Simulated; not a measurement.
## Sensitivity of the G0W0 gap of ZrSe2 (2H monolayer)

A base run on ZrSe2 (2H monolayer), then changed inputs.

Main program and level: unnamed code; G0W0 on PBE, plane waves, PAW; PAW set soft_1.

In doubt: GW ran without a cut-off Coulomb interaction for the vacuum (step 4), so the values of those runs are not to be relied on.

## Step 1: Starting point

The cell holds 3 atoms: 1 Zr and 2 Se. Cell: a = 3.706 Å, b = 3.706 Å, c = 29.900 Å, α = 90.0°, β = 90.0°, γ = 120.0°. Vacuum lies along c.

The structure was relaxed with PBE. The runs that relaxed it are not among those shown. The Coulomb interaction is cut off across the vacuum.

## Step 2: The base run: 3×3×1 mesh, 320 empty bands, screening to 54 eV, PAW set soft_1 files

Now the one-shot GW correction: screening in the RPA, then the self-energy of the levels asked for. This step takes PAW set soft_1 files.

Input file input.yaml:

```yaml
crystal:
  lattice:
    - [3.706453634, 0.0, 0.0]
    - [-1.853226817, 3.209883005, 0.0]
    - [0.0, 0.0, 29.9]
  atoms:
    - { symbol: Zr, position: [0.3333333333, 0.6666666667, 0.5] }
    - { symbol: Se, position: [0.6666666667, 0.3333333333, 0.5564375631] }
    - { symbol: Se, position: [0.6666666667, 0.3333333333, 0.4435624369] }
  periodic: [true, true, false]
kpoints:
  mp_grid: { grid: [3, 3, 1] }
hamiltonian:
  xc: pbe
  pseudopotentials: { kind: paw, paw: { folder: soft_1 } }
scf:
  occupations: { method: fixed }
gw:
  n_empty_bands: 320
  ecut_chi: 54.0
  qp_bands: [v2, c2]
  qp_kpoints: band_edges
  screening: { model: contour_deformation }
```

On the command line:

```sh
dft run input.yaml --threads 4 --pin off --max-ram 17510MiB --backend cpu --events-out ev --progress --plain --runs-dir out
```

Numbers of over 12 decimals in the logs are rounded to 6 here.

The log of the run:

```text
Engine: dft, aarch64-unknown-linux-gnu
Pseudopotentials: kind: paw
Pseudopotential: Zr, paw, valence charge 12, recommended cutoff 420 eV (normal), soft_1/Zr.paw
Pseudopotential: Se, paw, valence charge 16, recommended cutoff 420 eV (normal), soft_1/Se.paw
Functional definition: PBE
  parameter kappa = 0.804
  parameter beta = 0.066725
  exchange = pbe_x(kappa = kappa, mu = beta*pi^2/3)
  correlation = pbe_c(beta = beta)
Crystal: 3 atoms, lattice volume = 355.729 Å³
Basis set: ecut = 420 eV, 6999 PW (Γ)
Bands: 27, of which v1, the nominal top of the filled ones, is band 22 counted from 1 (21 counted from 0)
Symmetry: 12 space group operations
Space group: P-6m2 (ITA 187), of the structure as read, at distance tolerance 7.1e-5 Å
k-points: 3 of 9 (time reversal used)
Non-local potential: Zr, projectors of the file, l = 0: 3, l = 1: 2, l = 2: 2, l = 3: 1
Non-local potential: Se, projectors of the file, l = 0: 2, l = 1: 2, l = 2: 3, l = 3: 1
PAW form: soft (Blöchl's): semilocal exchange-correlation on the pseudo side does not see the compensation charge
PAW one-centre angular grid: Zr, 590 points (default); XC on 64 Gauss nodes
PAW one-centre angular grid: Se, 590 points (default); XC on 64 Gauss nodes
Initial density: superposition of atomic densities (neutral atoms: chi_scale 0, normalization atom)
Initial wavefunctions: pseudopotential atomic-orbital guess
Functional: x = pbe(κ = 0.804, μ = 0.219515), c = pbe(β = 0.066725)
SCF iter   1: F=—  HF=-15126.089500 eV  |F-HF|=—  |Δ(HF+E_count)|=         —  Δρ=1.80e-2  dr2=1.84e0  ethr=3.10e-3  ⟨swp⟩=6.7  Hψ=344  notcnv=0  defer=9
preconditioner: auto → Resta (q_TF=auto, 1.926 Å⁻¹)  ε∞=1.9  [insulator: Δε(μ)=1.532 eV  Ē_g=8.161 eV  n_scr=18 (ndim 8)  ℏωp=7.9 eV  f_vac=0.757  ε∞_Penn≈1.9  vacuum switching on, ρ_ref=4.8e-3 e/Å³]
SCF iter   2: F=—  HF=-15125.688418 eV  |F-HF|=—  |Δ(HF+E_count)|=   4.01e-1  Δρ=9.19e-3  dr2=6.14e-1  ethr=3.10e-3  ⟨swp⟩=4.7  Hψ=197  notcnv=0  defer=8
SCF iter   3: F=—  HF=-15125.642039 eV  |F-HF|=—  |Δ(HF+E_count)|=   4.64e-2  Δρ=5.92e-3  dr2=2.82e-1  ethr=1.40e-3  ⟨swp⟩=3.7  Hψ=125  notcnv=0  defer=7
SCF iter   4: F=—  HF=-15125.604415 eV  |F-HF|=—  |Δ(HF+E_count)|=   3.76e-2  Δρ=2.03e-3  dr2=1.08e-2  ethr=6.41e-4  ⟨swp⟩=3.0  Hψ=136  notcnv=0  defer=8
SCF iter   5: F=—  HF=-15125.604735 eV  |F-HF|=—  |Δ(HF+E_count)|=   3.20e-4  Δρ=2.73e-4  dr2=5.34e-4  ethr=2.45e-5  ⟨swp⟩=3.0  Hψ=139  notcnv=0  defer=8
SCF iter   6: F=—  HF=-15125.604839 eV  |F-HF|=—  |Δ(HF+E_count)|=   1.04e-4  Δρ=1.13e-4  dr2=2.46e-5  ethr=1.21e-6  ⟨swp⟩=3.0  Hψ=161  notcnv=0  defer=8
SCF iter   7: F=—  HF=-15125.604852 eV  |F-HF|=—  |Δ(HF+E_count)|=   1.32e-5  Δρ=2.53e-5  dr2=1.24e-6  ethr=5.59e-8  ⟨swp⟩=4.0  Hψ=182  notcnv=0  defer=8
SCF iter   8: F=—  HF=-15125.604851 eV  |F-HF|=—  |Δ(HF+E_count)|=   5.25e-7  Δρ=8.41e-6  dr2=1.56e-7  ethr=2.83e-9  ⟨swp⟩=2.7  Hψ=159  notcnv=0  defer=8
SCF iter   9: F=-15125.604851 eV  HF=-15125.604851 eV  |F-HF|=1.55e-8  |Δ(HF+E_count)|=   1.94e-8  Δρ=2.46e-6  dr2=1.64e-8  ethr=2.27e-10  ⟨swp⟩=14.3  Hψ=385  notcnv=0
SCF 1 converged in 9 iterations: F = -15125.604851 eV  dr2 = 1.64e-8
[...]
NSCF: frozen V_eff on 3 k-points
G₀W₀ screening: q 1/3
[... further progress lines ...]
NSCF: frozen V_eff on 1 k-points
SCF converged after 9 iterations
Free energy (F): -15125.604851 eV
Harris-Foulkes:  -15125.604851 eV  (|F-HF|=1.55e-8)
Internal energy: -15125.604851 eV  (E = F + TS)
E sigma→0 (E₀):  -15125.604851 eV
Fermi energy:    -6.578020 eV
--- Per-component energies (eV) ---
  E_band       = -1525.966211
  E_kinetic    = 537.381169
  E_local      = -90395.445076  (includes V_loc(G=0)·N_el)
  E_nonlocal   = -635.317409
  E_hartree    = 44900.901503
  E_xc         = -325.513557
  E_vxc        = -364.222875  (∫ρ·V_xc dr)
  E_paw        = -7223.657957  (= ΣΔE_a)
  E_vpaw       = -470.180798  (= ΣTr[D̂ρ^β])
  E_aug_tail   = -0.000766  (compensation charges beyond the density's cutoff)
  E_ewald      = 38016.047242
  E_smearing   = -0.000000  (= −TS)
  E_closure    = -0.000000  (closes the sum)
  Σ components = -15125.604851   (vs F -15125.604851, Δ=0.00e0)
--- Band table (eV) ---
  k-point 0: bands = [... 18 lower, -7.4616, -6.6626, -6.5780, -6.5780, -4.2592, -2.7292, -2.7292, -2.5941, ... 1 higher]
  k-point 1: bands = [... 18 lower, -8.6278, -7.6062, -6.8636, -6.6205, -5.4331, -2.8595, -2.5764, -2.2216, ... 1 higher]
  k-point 2: bands = [... 18 lower, -8.7458, -8.5339, -7.7905, -6.8956, -4.7609, -3.4701, -1.7533, -1.7367, ... 1 higher]
--- G₀W₀: contour deformation, 7 samples at zero and on the imaginary axis and 1 off it, 9 q-points, 320 empty bands' worth ---
  eigenvalues of the whole cell's RPA ε∞ on this k-mesh (on a slab, of 1 + 4πα/V) = 1.1790, 3.7373, 3.7373; static W/v taken at q = 0 is 0.461356
  bands read: the sum over 342 bands ends inside a degenerate multiplet in 1 slot, whose members it reads at an even weight; the widest, k=0: bands 342 to 343 (counted from 1) at 1/2 each
  gw.qp_kpoints: band_edges: 3 of 3 stored k-points solved, in 1 pass; an edge of the gap read off the rows below is read off those points alone
    ik  band        ε_KS         Σx   Σc(E_QP)       V_xc       Z   E_QP_lin       E_QP  E_QP is
     0    21     -6.5780   -17.8056     1.8037   -15.8796  0.6805    -6.7013    -6.7004  root
     0    22     -6.5780   -17.8056     1.8037   -15.8796  0.6805    -6.7013    -6.7004  root
     0    23     -4.2592    -9.5400    -4.8298   -14.9314  0.6721    -3.6685    -3.6976  root
     0    24     -2.7292   -11.6810    -4.1057   -16.5203  0.6869    -1.9428    -1.9957  root
     1    21     -6.8636   -17.5148     2.0675   -15.1847  0.6772    -7.1314    -7.1262  root
     1    22     -6.6205   -16.9408     2.1153   -14.5546  0.6814    -6.8966    -6.8913  root
     1    23     -5.4331    -8.9811    -4.3646   -13.8658  0.6891    -4.8912    -4.9129  root
     1    24     -2.8595   -11.0095    -5.2542   -17.0450  0.7025    -1.9834    -2.0782  root
     2    21     -7.7905   -16.8614     2.5906   -13.8849  0.6179    -8.1409    -8.1764  root
     2    22     -6.8956   -17.5798     2.2000   -15.1447  0.6721    -7.1348    -7.1307  root
     2    23     -4.7609    -9.9171    -4.5712   -15.1180  0.6796    -4.0950    -4.1312  root
     2    24     -3.4701    -9.6855    -5.7144   -16.1336  0.7261    -2.6560    -2.7364  root
```

Elapsed: 29 s, on 4 threads of Arm Neoverse V2, shared host; peak memory 2.3 GiB.

Reading the cycles: dr2 is the Hartree energy of the density residual (eV), the measure of convergence; HF is the Harris–Foulkes estimate of the energy, which meets the free energy F at convergence.

This step gave:

```yaml
bands_summed: 342
plane_waves_in_the_screening_matrix: 311
q_points_in_the_mesh: 9
g0w0_gap_on_the_mesh: 1.787 eV
k_of_the_valence_top: 0, 0, 0
k_of_the_conduction_bottom: 0, 0.3333, 0
starting_gap_on_the_mesh: 1.145 eV
z_at_the_valence_top: 0.6805
z_at_the_conduction_bottom: 0.6891
least_direct_g0w0_gap_on_the_computed_points: 1.978 eV
```

The gap on the mesh goes from 1.14 eV to 1.79 eV, a correction of +0.64 eV. Between the two edge states, bare exchange in place of the xc potential would open the gap by 6.81 eV, and correlation takes back 6.17 eV.

## Step 3: Variant: taller cell

The cell differs from the one that the last finished run ended in (c 29.900 → 41.900 Å).

input.yaml, the sections that differ from step 2:

```yaml
crystal:
  lattice:
    - [3.706453634, 0.0, 0.0]
    - [-1.853226817, 3.209883005, 0.0]
    - [0.0, 0.0, 41.9]
  atoms:
    - { symbol: Zr, position: [0.3333333333, 0.6666666667, 0.5] }
    - { symbol: Se, position: [0.6666666667, 0.3333333333, 0.5402740605] }
    - { symbol: Se, position: [0.6666666667, 0.3333333333, 0.4597259395] }
  periodic: [true, true, false]
gw:
  n_empty_bands: 449
  ecut_chi: 54.0
  qp_bands: [v2, c2]
  qp_kpoints: band_edges
  screening: { model: contour_deformation }
# kpoints, hamiltonian, scf: as in step 2
```

The log of the run:

```text
[...]
Crystal: 3 atoms, lattice volume = 498.496 Å³
Basis set: ecut = 420 eV, 9765 PW (Γ)
Bands: 27, of which v1, the nominal top of the filled ones, is band 22 counted from 1 (21 counted from 0)
Symmetry: 12 space group operations
[...]
k-points: 3 of 9 (time reversal used)
[...]
SCF iter   1: F=—  HF=-15126.084475 eV  |F-HF|=—  |Δ(HF+E_count)|=         —  Δρ=1.52e-2  dr2=1.84e0  ethr=3.10e-3  ⟨swp⟩=7.0  Hψ=356  notcnv=0  defer=9
[...]
SCF iter   9: F=-15125.604850 eV  HF=-15125.604850 eV  |F-HF|=9.81e-9  |Δ(HF+E_count)|=   5.37e-8  Δρ=2.28e-6  dr2=2.92e-8  ethr=2.27e-10  ⟨swp⟩=14.7  Hψ=367  notcnv=0
SCF 1 converged in 9 iterations: F = -15125.604850 eV  dr2 = 2.92e-8
[...]
NSCF: frozen V_eff on 3 k-points
G₀W₀ screening: q 1/3
[... further progress lines ...]
[...]
SCF converged after 9 iterations
Free energy (F): -15125.604850 eV
[...]
Internal energy: -15125.604850 eV  (E = F + TS)
E sigma→0 (E₀):  -15125.604850 eV
Fermi energy:    -6.578075 eV
[...]
--- Band table (eV) ---
  k-point 0: bands = [... 18 lower, -7.4616, -6.6627, -6.5781, -6.5781, -4.2592, -2.7292, -2.7292, -2.5942, ... 1 higher]
  k-point 1: bands = [... 18 lower, -8.6279, -7.6062, -6.8637, -6.6206, -5.4331, -2.8596, -2.5764, -2.2217, ... 1 higher]
  k-point 2: bands = [... 18 lower, -8.7459, -8.5340, -7.7906, -6.8957, -4.7609, -3.4701, -1.7533, -1.7368, ... 1 higher]
[...]
0    21     -6.5781   -17.8057     1.7990   -15.8796  0.6804    -6.7061    -6.7051  root
     0    22     -6.5781   -17.8057     1.7990   -15.8796  0.6804    -6.7061    -6.7051  root
     0    23     -4.2592    -9.5400    -4.8300   -14.9314  0.6720    -3.6687    -3.6978  root
     0    24     -2.7292   -11.6810    -4.1093   -16.5204  0.6868    -1.9471    -1.9992  root
     1    21     -6.8637   -17.5149     2.0631   -15.1847  0.6771    -7.1362    -7.1307  root
     1    22     -6.6206   -16.9409     2.1116   -14.5547  0.6812    -6.9005    -6.8951  root
     1    23     -5.4331    -8.9811    -4.3658   -13.8659  0.6890    -4.8925    -4.9141  root
     1    24     -2.8596   -11.0095    -5.2578   -17.0450  0.7025    -1.9881    -2.0818  root
     2    21     -7.7906   -16.8615     2.5869   -13.8849  0.6180    -8.1444    -8.1802  root
     2    22     -6.8957   -17.5798     2.1961   -15.1447  0.6719    -7.1388    -7.1347  root
     2    23     -4.7609    -9.9170    -4.5745   -15.1180  0.6795    -4.0988    -4.1345  root
     2    24     -3.4701    -9.6854    -5.7145   -16.1336  0.7261    -2.6559    -2.7365  root
```

Run time: 68 s. Hardware: 4 threads; peak memory 3.9 GiB.

The G0W0 gap on the mesh is 1.791 eV.

Against the base:

```tsv
setting	base	variant
empty bands	320	449
cell height (Å)	29.9	41.9
```

```tsv
quantity	variant	base
starting gap on the mesh	1.145	1.145
G0W0 gap on the mesh	1.791	1.787
least direct G0W0 gap on the computed points	1.981	1.978
Z at the valence top	0.680	0.681
Z at the conduction bottom	0.689	0.689
```

## Step 4: Variant: repeated sheets, Coulomb interaction not cut

The cell differs from the one that the last finished run ended in (c 41.900 → 27.400 Å).

input.yaml, the sections that differ from step 3:

```yaml
crystal:
  lattice:
    - [3.706453634, 0.0, 0.0]
    - [-1.853226817, 3.209883005, 0.0]
    - [0.0, 0.0, 27.4]
  atoms:
    - { symbol: Zr, position: [0.3333333333, 0.6666666667, 0.5] }
    - { symbol: Se, position: [0.6666666667, 0.3333333333, 0.5615869757] }
    - { symbol: Se, position: [0.6666666667, 0.3333333333, 0.4384130243] }
  periodic: [true, true, true]
gw:
  n_empty_bands: 293
  ecut_chi: 54.0
  qp_bands: [v2, c2]
  qp_kpoints: band_edges
  screening: { model: contour_deformation }
# kpoints, hamiltonian, scf: as in step 3
```

The log of the run:

```text
[...]
Crystal: 3 atoms, lattice volume = 325.986 Å³
Basis set: ecut = 420 eV, 6355 PW (Γ)
Bands: 27, of which v1, the nominal top of the filled ones, is band 22 counted from 1 (21 counted from 0)
Symmetry: 12 space group operations
[...]
k-points: 3 of 9 (time reversal used)
[...]
SCF iter   1: F=—  HF=-15126.078734 eV  |F-HF|=—  |Δ(HF+E_count)|=         —  Δρ=1.89e-2  dr2=1.85e0  ethr=3.10e-3  ⟨swp⟩=5.3  Hψ=305  notcnv=0  defer=6
[...]
SCF iter   8: F=-15125.604808 eV  HF=-15125.604808 eV  |F-HF|=1.41e-8  |Δ(HF+E_count)|=   4.76e-7  Δρ=2.79e-6  dr2=1.87e-8  ethr=2.27e-10  ⟨swp⟩=11.3  Hψ=450  notcnv=0
SCF 1 converged in 8 iterations: F = -15125.604808 eV  dr2 = 1.87e-8
[...]
G₀W₀ screening: q 1/3
[... further progress lines ...]
[...]
SCF converged after 8 iterations
Free energy (F): -15125.604808 eV
[...]
Internal energy: -15125.604808 eV  (E = F + TS)
E sigma→0 (E₀):  -15125.604808 eV
Fermi energy:    -3.219448 eV
[...]
--- Band table (eV) ---
  k-point 0: bands = [... 18 lower, -4.1030, -3.3040, -3.2194, -3.2194, -0.9006, 0.6294, 0.6294, 0.7645, ... 1 higher]
  k-point 1: bands = [... 18 lower, -5.2692, -4.2476, -3.5051, -3.2619, -2.0745, 0.4991, 0.7822, 1.1370, ... 1 higher]
  k-point 2: bands = [... 18 lower, -5.3873, -5.1753, -4.4319, -3.5370, -1.4023, -0.1115, 1.6054, 1.6219, ... 1 higher]
[...]
0    21     -3.2194   -17.8728     1.8734   -15.8796  0.6801    -3.3401    -3.3392  root
     0    22     -3.2194   -17.8728     1.8734   -15.8796  0.6801    -3.3401    -3.3392  root
     0    23     -0.9006    -9.4620    -4.8829   -14.9316  0.6714    -0.2825    -0.3139  root
     0    24      0.6294   -11.6477    -4.1390   -16.5203  0.6865     1.4140     1.3629  root
     1    21     -3.5051   -17.5623     2.1296   -15.1847  0.6768    -3.7576    -3.7530  root
     1    22     -3.2619   -17.0449     2.1992   -14.5547  0.6808    -3.5589    -3.5529  root
     1    23     -2.0745    -8.9432    -4.3999   -13.8659  0.6887    -1.5304    -1.5517  root
     1    24      0.4991   -10.9875    -5.2809   -17.0450  0.7027     1.3682     1.2756  root
     2    21     -4.4319   -16.9071     2.6516   -13.8849  0.6175    -4.7687    -4.8025  root
     2    22     -3.5370   -17.6592     2.2752   -15.1447  0.6716    -3.7803    -3.7762  root
     2    23     -1.4023    -9.9019    -4.5964   -15.1179  0.6793    -0.7488    -0.7827  root
     2    24     -0.1115    -9.6796    -5.7323   -16.1336  0.7278     0.6886     0.6101  root
```

Elapsed: 21 s, on 4 threads; peak memory 2 GiB.

Against the base:

```tsv
setting	base	variant
empty bands	320	293
cell height (Å)	29.9	27.4
Coulomb cut-off	across the vacuum	none
```

```tsv
quantity	variant	base
starting gap on the mesh	1.145	1.145
G0W0 gap on the mesh	1.787	1.787
least direct G0W0 gap on the computed points	2.001	1.978
Z at the valence top	0.680	0.681
Z at the conduction bottom	0.689	0.689
```

## Step 5: What came out

* base: 1.79 eV, 29 s
* taller cell: 1.79 eV, 68 s
* repeated sheets, Coulomb interaction not cut: 1.79 eV, 21 s

What this shows: Taller cell: the gap moves by +0.004 eV and the time by a factor of 2.3. The variant differs from the base in empty bands and cell height together, so the change can't be laid to one of them. Repeated sheets, Coulomb interaction not cut: the gap moves by +0.00 eV; such settings are too crude to quote. The variant differs from the base in empty bands, cell height and Coulomb cut-off together, so the change can't be laid to one of them. All runs here use a coarse mesh and modest cutoffs; they test settings and are not final values. Mesh or cutoff lie under what a gap needs, so these runs test behaviour and cost; their gaps are not to be quoted. The mesh in the plane is coarse for a sheet; gap and any exciton binding can still move on denser ones. The many-body steps are scalar-relativistic: spin-orbit coupling is not in them.

[Paths, hosts, dates, memory and timing lines, banners, echoed tables and standing remarks are left out of the program output.]

[Logs are printed without paths, hosts, clocks, repeated set-up lines and the standing remarks that a program may print on its own settings, such as how far it seeks lower states.]

[Runs of the session that timed out or met a known fault of the program may be left out.]

[Cells called generated may have been cut or substituted from an entry of the Crystallography Open Database or the Materials Project.]

[Hosts, paths, dates, database ids (printed as entryN), source tags and the programs' standing remarks are cut or masked in the printed files.]
